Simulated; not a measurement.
# Quasiparticle gap of CdF2 (fluorite (111) film, 3 layers)

Aim: the quasiparticle gap of CdF2 (fluorite (111) film, 3 layers), starting from LDA.

Program: an electronic-structure code. Level of theory: LDA, then G0W0 on it, plane waves, PAW. Results are calculated unless marked as measured.

Report form: the programs' logs are mostly left out.

## 1. Set-up

The cell holds 9 atoms: 6 F and 3 Cd. Cell: a = 3.810 Å, b = 3.810 Å, c = 42.800 Å, α = 90.0°, β = 90.0°, γ = 120.0°. It derives from CdF2. Vacuum lies along c.

The start is a generated structure, not a measured one. The default PAW set here is soft_2. Its files were made with PBE. The Coulomb interaction is cut off across the vacuum.

## 2. Relaxation

The structure is relaxed first.

This step: DFT, LDA, plane waves, PAW.

File input.yaml:

```yaml
crystal:
  lattice:
    - [3.809891337, 0.0, 0.0]
    - [-1.9049456685, 3.2994626835, 0.0]
    - [0.0, 0.0, 42.8]
  atoms:
    - { symbol: F, position: [0.6666666667, 0.3333333333, 0.5545110382] }
    - { symbol: Cd, position: [0.0, 0.0, 0.5726813843] }
    - { symbol: F, position: [0.3333333333, 0.6666666667, 0.5908517305] }
    - { symbol: F, position: [0.3333333333, 0.6666666667, 0.4818296539] }
    - { symbol: Cd, position: [0.6666666667, 0.3333333333, 0.5] }
    - { symbol: F, position: [0.0, 0.0, 0.5181703461] }
    - { symbol: F, position: [0.0, 0.0, 0.4091482695] }
    - { symbol: Cd, position: [0.3333333333, 0.6666666667, 0.4273186157] }
    - { symbol: F, position: [0.6666666667, 0.3333333333, 0.4454889618] }
  periodic: [true, true, false]
kpoints:
  mp_grid: { grid: [6, 6, 1] }
hamiltonian:
  xc: lda
scf:
  occupations: { method: fermi_dirac, width: 0.02 }
relax:
  f_tol: 0.02
  max_steps: 100
```

Command:

```sh
$ dft run input.yaml --threads 8 --pin off --max-ram 17510MiB --backend cpu --events-out ev --progress --plain --runs-dir out
```

Elapsed: 6 s, on 8 threads of Arm Neoverse V1, shared host; peak memory 1.2 GiB; 44 s of CPU time.

Step by step:

| step | energy less that of the first step (eV) | largest force component (eV/Å) |
| --- | --- | --- |
| 1 | 0.0000 | 0.2281 |
| 2 | -0.0623 | 0.1212 |
| 3 | -0.0677 | 0.0347 |
| 4 | -0.0680 | 0.0176 |

The run keeps the 12 symmetry operations that it works with, so distortions that break them were not tested.

The atoms that moved most (Å):

| atom | dx | dy | dz | length |
| --- | --- | --- | --- | --- |
| F7 | 0.000 | 0.000 | 0.176 | 0.176 |
| F3 | 0.000 | 0.000 | -0.176 | 0.176 |
| Cd8 | 0.000 | 0.000 | 0.119 | 0.119 |
| Cd2 | 0.000 | 0.000 | -0.119 | 0.119 |
| F9 | 0.000 | 0.000 | 0.070 | 0.070 |
| F1 | 0.000 | 0.000 | -0.070 | 0.070 |
| F4 | 0.000 | 0.000 | 0.048 | 0.048 |
| F6 | 0.000 | 0.000 | -0.048 | 0.048 |

## 3. The LDA band structure

Levels along a band path and on the mesh show where this functional puts the band edges.

The cell differs from the one that the last finished run ended in (c 42.800 → 38.000 Å).

File input.yaml:

```yaml
crystal:
  lattice:
    - [3.809891337, 0.0, 0.0]
    - [-1.9049456685, 3.2994626835, 0.0]
    - [0.0, 0.0, 38.0]
  atoms:
    - { symbol: F, position: [0.6666666667, 0.3333333333, 0.5595581677] }
    - { symbol: Cd, position: [0.0, 0.0, 0.5787404475] }
    - { symbol: F, position: [0.3333333333, 0.6666666667, 0.5976911257] }
    - { symbol: F, position: [0.3333333333, 0.6666666667, 0.4807942624] }
    - { symbol: Cd, position: [0.6666666667, 0.3333333333, 0.5] }
    - { symbol: F, position: [0.0, 0.0, 0.5192057376] }
    - { symbol: F, position: [0.0, 0.0, 0.4023088743] }
    - { symbol: Cd, position: [0.3333333333, 0.6666666667, 0.4212595525] }
    - { symbol: F, position: [0.6666666667, 0.3333333333, 0.4404418323] }
  periodic: [true, true, false]
kpoints:
  mp_grid: { grid: [6, 6, 1] }
  band_path:
    path:
      - [0, 0, 0]
      - [0.5, 0, 0]
      - [0.3333333333333, 0.3333333333333, 0]
      - [0, 0, 0]
    npoints: 10
hamiltonian:
  xc: lda
scf:
  occupations: { method: fermi_dirac, width: 0.02 }
  n_extra_bands: 7
output:
  eigenvalues: true
  forces: true
  stress: true
  write_density: true
  write_potential: true
  elf: true
  volumetric_format: npy
```

Elapsed: 6 s, on 8 threads; peak memory 1.4 GiB; 45 s of CPU time.

This step gave:

- filled bands: 51
- gap: 3.123 eV
- valence top at: k = (0.233, 0.233, 0.000)
- conduction bottom at: Γ
- least direct gap: 3.416 eV
- cell height: 38 Å
- thickness between outer atoms: 7.425 Å
- ionisation potential (top face): 8.348 eV
- electron affinity (top face): 5.225 eV

Over mesh and path the gap is 3.123 eV, from k = (0.233, 0.233, 0.000) to k = Γ. The least direct gap found is 3.416 eV, at k = Γ. On the 6×6×1 mesh alone the same run gives 3.129 eV, so that mesh misses an edge of LDA: 3.129 − 3.123 = +0.006 eV. The program's warnings for this run: xc potential rough in thin density.

The electronic bands at the labelled points (eV, zero at the top of the highest nominally filled band):

| point | band 48 | band 49 | band 50 | band 51 | band 52 | band 53 | band 54 | band 55 |
| --- | --- | --- | --- | --- | --- | --- | --- | --- |
| Γ | -0.31 | -0.31 | -0.29 | -0.29 | 3.12 | 3.93 | 5.64 | 7.89 |
| halfway | -0.33 | -0.31 | -0.18 | -0.16 | 4.72 | 5.16 | 6.44 | 8.64 |
| M | -0.23 | -0.19 | -0.06 | -0.03 | 6.73 | 6.74 | 7.53 | 9.03 |
| halfway | -0.30 | -0.24 | -0.17 | -0.01 | 6.86 | 6.86 | 7.66 | 9.33 |
| K | -0.40 | -0.23 | -0.23 | -0.05 | 7.03 | 7.03 | 7.82 | 10.06 |
| halfway | -0.40 | -0.39 | -0.20 | -0.09 | 5.12 | 5.49 | 6.68 | 8.90 |
| Γ | -0.31 | -0.31 | -0.29 | -0.29 | 3.12 | 3.93 | 5.64 | 7.89 |

Electrostatic potential energy in the ca plane at fractional y = 0.000, with atoms of Cd and F within 0.2 Å of it. With pseudopotentials it is smooth inside the atoms' cores, unlike the true potential.

Values in eV, 6 rows by 16 columns, each cell a mean:
```
  0   0   0   0   0   0   0 -24 -11  -1  -1 -11 -25 -14 -32 -14
  0   0   0   0   0   0   0  -2  -4  -2  -2  -4  -2  -4 -13  -4
  0   0   0   0   0   0  -1  -3  -8  -3  -3  -8  -3  -1  -2  -1
  0   0   0   0   0   0   0  -3  -7  -3  -3  -7  -3  -2  -3  -1
  0   0   0   0   0   0   0  -5  -4  -1  -1  -4  -6  -7 -20  -7
  0   0   0   0   0   0   0 -30 -15  -1  -1 -14 -31 -15 -34 -15
```
Columns run along c (16.0 Å, from fractional 0.20 to 0.62 of the cell; values clipped at the 3rd and 97th percentile), rows up along a (3.8 Å). Atoms in or near the plane, at fractional coordinates: Cd at (0.58, 0.00), F at (0.52, 0.00), F at (0.40, 0.00).

Valence density in the ca plane at fractional y = 0.000, with atoms of Cd and F within 0.2 Å of it. It is the smooth field of the valence electrons, not physical close to the nuclei.

Ten steps, logarithmic in the rise over the least value, from '0' (0 e/Å³) to '9' (22 e/Å³), each cell a mean:
```
00000000000000000013676310000003676423799630
00000000000000000001343100000001343212466410
00000000000000000000111100000001111001122100
00000000000000000000001111000111100000111100
00000000000000000000001111101111100001100100
00000000000000000000001111101111100000100100
00000000000000000000011110000011110000111100
00000000000000000001222100000001222101343210
00000000000000000002564200000002465313687520
00000000000000000014787310000013687424899730
```
Columns run along c (16.0 Å, from fractional 0.20 to 0.62 of the cell), rows up along a (3.8 Å). Atoms in or near the plane, at fractional coordinates: Cd at (0.58, 0.00), F at (0.52, 0.00), F at (0.40, 0.00).

## 4. The quasiparticle correction

G0W0 replaces the xc potential by a self-energy built once from the orbitals of the start. Levels are corrected in the window of bands that the input names, at points of the mesh.

This step: G0W0 on LDA, plane waves, PAW.

input.yaml, the sections that differ from step 3:

```yaml
kpoints:
  mp_grid: { grid: [6, 6, 1] }
scf:
  occupations: { method: fixed }
  convergence: { dr2_threshold: 1.0e-10 }
gw:
  n_empty_bands: 568
  ecut_chi: 65.0
  qp_bands: [v3, c3]
  qp_kpoints: band_edges
  screening: { model: contour_deformation }
# crystal, hamiltonian: as in step 3
# output: removed
```

Wall time 5.7 min (8 threads); peak memory 7.6 GiB.

This step gave:

```
bands summed                                    : 619
plane waves in the screening matrix             : 619
q-points in the mesh                            : 36
G0W0 gap over the corrected points              : 6.328 eV
k of the valence top                            : 0.1667, 0.3333, 0
k of the conduction bottom                      : 0, 0, 0
starting gap on the mesh                        : 3.129 eV
Z at the valence top                            : 0.7720
Z at the conduction bottom                      : 0.8613
least direct G0W0 gap over the corrected points : 6.739 eV
```

Over all 7 irreducible mesh points the G0W0 gap is 6.328 eV, from k = (0.167, 0.333, 0.000) to k = Γ. The LDA gap of this run on the mesh is 3.129 eV. The two states that bound the G0W0 gap lie that far apart at the start, so the correction of the gap is 6.328 − 3.129 = +3.199 eV. The program marks 2 of the 42 corrected levels as in doubt (energies apart), neither edge state among them.

Labels follow the order of the start: v1 is the top filled band, c1 the lowest empty one; levels that stay degenerate share a row, the window can cut a multiplet, doubted levels are not marked in this list, bands outside the window were not corrected, and the list may be a part of the corrected levels. The levels before and after the correction (eV, zero at the valence-band top of each column):

|  | conduction bottom | valence top |
| --- | --- | --- |
| Kohn-Sham | 3.13 | 0.00 |
| G0W0 | 6.33 | 0.00 |

|  | level | occupation | energy (eV) |
| --- | --- | --- | --- |
| Kohn-Sham | Γ v3 | 2 | -0.305 |
| Kohn-Sham | Γ v2-v1 | 2 | -0.287 |
| Kohn-Sham | Γ c1 | 0 | 3.129 |
| Kohn-Sham | Γ c2 | 0 | 3.940 |
| Kohn-Sham | Γ c3 | 0 | 5.647 |
| Kohn-Sham | (0.167 0.333 0) v3 | 2 | -0.249 |
| Kohn-Sham | (0.167 0.333 0) v2 | 2 | -0.194 |
| Kohn-Sham | (0.167 0.333 0) v1 | 2 | 0.000 |
| Kohn-Sham | (0.167 0.333 0) c1 | 0 | 6.544 |
| Kohn-Sham | (0.167 0.333 0) c2 | 0 | 6.660 |
| Kohn-Sham | (0.167 0.333 0) c3 | 0 | 7.535 |
| G0W0 | Γ v3 | 2 | -0.423 |
| G0W0 | Γ v2-v1 | 2 | -0.410 |
| G0W0 | Γ c1 | 0 | 6.328 |
| G0W0 | Γ c2 | 0 | 7.226 |
| G0W0 | Γ c3 | 0 | 9.029 |
| G0W0 | (0.167 0.333 0) v3 | 2 | -0.272 |
| G0W0 | (0.167 0.333 0) v2 | 2 | -0.266 |
| G0W0 | (0.167 0.333 0) v1 | 2 | 0.000 |
| G0W0 | (0.167 0.333 0) c1 | 0 | 10.229 |
| G0W0 | (0.167 0.333 0) c2 | 0 | 10.362 |
| G0W0 | (0.167 0.333 0) c3 | 0 | 11.318 |

The parts of the quasiparticle energy for the two states that bound the G0W0 gap, in eV on the run's own scale (QP = start + Σx + Σc − Vxc, with Σc at the quasiparticle energy):

| edge | k | band | start | Σx | Σc | Vxc | Z | QP |
| --- | --- | --- | --- | --- | --- | --- | --- | --- |
| valence top | (0.167, 0.333, 0.000) | 51 | −8.355 | −33.524 | 5.544 | −26.423 | 0.772 | −9.912 |
| conduction bottom | Γ | 52 | −5.226 | −9.343 | −3.222 | −14.206 | 0.861 | −3.584 |

## 5. Spin-orbit coupling

This run has two-component orbitals with spin-orbit coupling.

This step: DFT, LDA with spin-orbit coupling, plane waves, PAW.

input.yaml, the sections that differ from step 4:

```yaml
kpoints:
  mp_grid: { grid: [6, 6, 1] }
  band_path:
    path:
      - [0.0, 0.0, 0.0]
      - [0.5, 0.0, 0.0]
      - [0.3333333333, 0.3333333333, 0.0]
      - [0.2333333333, 0.2333333333, 0.0]
    npoints: 1
scf:
  occupations: { method: fixed }
  n_extra_bands: 14
magnetization:
  noncollinear: true
  spin_orbit: true
output:
  eigenvalues: true
  forces: true
  stress: true
# crystal, hamiltonian: as in step 4
# gw: removed
```

Run time: 30 s. Hardware: 8 threads; peak memory 3.8 GiB; 3.9 min of CPU time.

Numbers from this step:

```yaml
gap: 3.118 eV
valence_top_at: k = (0.233, 0.233, 0.000)
conduction_bottom_at: Γ
least_direct_gap: 3.354 eV
cell_height: 38 Å
thickness_between_outer_atoms: 7.425 Å
ionisation_potential_top_face: 8.344 eV
electron_affinity_top_face: 5.226 eV
```

Over mesh and listed points the gap is 3.118 eV, from k = (0.233, 0.233, 0.000) to k = Γ. The least direct gap found is 3.354 eV, at k = Γ. On the 6×6×1 mesh alone the same run gives 3.123 eV, so that mesh misses an edge of LDA+SOC: 3.123 − 3.118 = +0.005 eV. LDA+SOC against LDA: 3.118 − 3.123 = −0.005 eV, with the same mesh, set of files (read in its fully relativistic form for the spin-orbit run) and cutoff, and both edges at the same k points. The spin-orbit run sees mesh and listed points alone, so its gap is an upper bound: the coupling can move an edge off these points, and the change over the zone, its sign included where it is small, is not known.

## 6. The runs together

Each gap is the least one over the points named; times are wall times on shared hosts, not benchmarks. A G0W0 time includes the run's own self-consistent start. Runs with listed points see these and the mesh alone, so an edge that moves elsewhere is missed. Rows marked * are further runs, not shown as steps, whose inputs differ from the G0W0 step on the same start in the columns given; solver thresholds can differ too.

| level | mesh | files, cutoff | bands summed, screening | points | gap (eV) | valence top | conduction bottom | least direct gap (eV) | time |
| --- | --- | --- | --- | --- | --- | --- | --- | --- | --- |
| LDA | 6×6×1 | soft_2 PAW, 420 eV | - | mesh and path | 3.123 | (0.233, 0.233, 0.000) | Γ | 3.416 | 6 s |
| LDA+SOC | 6×6×1 | soft_2 PAW, 420 eV | - | mesh and listed points | 3.118 | (0.233, 0.233, 0.000) | Γ | 3.354 | 30 s |
| G0W0@LDA* | 6×6×1 | soft_2 PAW, 420 eV | 285, 36 eV | all 7 irreducible mesh points | 6.978 | (0.167, 0.333, 0.000) | Γ | 7.325 | 79 s |
| G0W0@LDA | 6×6×1 | soft_2 PAW, 420 eV | 619, 65 eV | all 7 irreducible mesh points | 6.328 | (0.167, 0.333, 0.000) | Γ | 6.739 | 5.7 min |

## 7. Summary of results

```
LDA gap over mesh and path                      : 3.123 eV, from k = (0.233, 0.233, 0.000) to k = Γ
G0W0@LDA gap over all 7 irreducible mesh points : 6.328 eV, from k = (0.167, 0.333, 0.000) to k = Γ
LDA+SOC gap over mesh and listed points         : 3.118 eV
GW settings                                     : 6×6×1 mesh, 568 empty bands, screening to 65 eV
known limits                                    : finite bands, screening cutoff and k mesh; no spin-orbit coupling in G0W0; d shells not analysed; screening cutoff under 40 eV in some runs
```

In words: Over all 7 irreducible mesh points the G0W0 gap is 6.328 eV, from k = (0.167, 0.333, 0.000) to k = Γ. The LDA gap of this run on the mesh is 3.129 eV. The two states that bound the G0W0 gap lie that far apart at the start, so the correction of the gap is 6.328 − 3.129 = +3.199 eV. The valence state moves by −9.912 − (−8.355) = −1.557 eV and the conduction state by −3.584 − (−5.226) = +1.642 eV, on the run's own scale; with 285 bands the edge states move by −1.983 and +1.866 eV, so the split between the edges depends on the bands and cutoff. Over mesh and path, LDA puts the valence top at k = (0.233, 0.233, 0.000), where no G0W0 correction was computed. The G0W0 gap over the whole zone is therefore not known from this run; at its settings it can only be equal to or under the 6.328 eV found, and no correction is carried over from another point. For the start itself the gap is 3.123 eV over mesh and path and 3.129 eV on the mesh of the G0W0 run. From 285 bands and 36 eV to 619 bands and 65 eV the gap moves by 6.328 − 6.978 = −0.650 eV; bands and screening cutoff rise together, so their parts are not told apart. Two runs can't test a law of convergence, so the limit is not known. LDA+SOC against LDA: 3.118 − 3.123 = −0.005 eV, with the same mesh, set of files (read in its fully relativistic form for the spin-orbit run) and cutoff, and both edges at the same k points. The spin-orbit run sees mesh and listed points alone, so its gap is an upper bound: the coupling can move an edge off these points, and the change over the zone, its sign included where it is small, is not known. What spin-orbit coupling does to the G0W0 levels was not computed, so no sum with the G0W0 gap is formed. For the G0W0 step: the program marks 2 of the 42 corrected levels as in doubt (energies apart), neither edge state among them. The G0W0 runs are scalar-relativistic. One-shot GW is known to converge slowly in bands for compounds with shallow d shells. The cell holds Cd; the filling of the d shell and its place against the gap were not analysed here. No pair of G0W0 runs that differ in the mesh alone is shown (6×6×1 is a supercell whose nearest images lie 23 Å apart), so the error from the mesh is not known here. G0W0 is shown with one set of atomic data (soft_2 PAW), so the error from the files is not known here. A screening cutoff under 40 eV is crude: G0W0@LDA with 285 bands at 36 eV.

[Paths, hosts, dates, memory and timing lines, banners, echoed tables and standing remarks are left out of the program output.]

[Logs are printed without paths, hosts, clocks, repeated set-up lines and the standing remarks that a program may print on its own settings, such as how far it seeks lower states.]

[Runs of the session that timed out or met a known fault of the program may be left out.]

[Cells called generated may have been cut or substituted from an entry of the Crystallography Open Database or the Materials Project.]

[Hosts, paths, dates, database ids (printed as entryN), source tags and the programs' standing remarks are cut or masked in the printed files.]
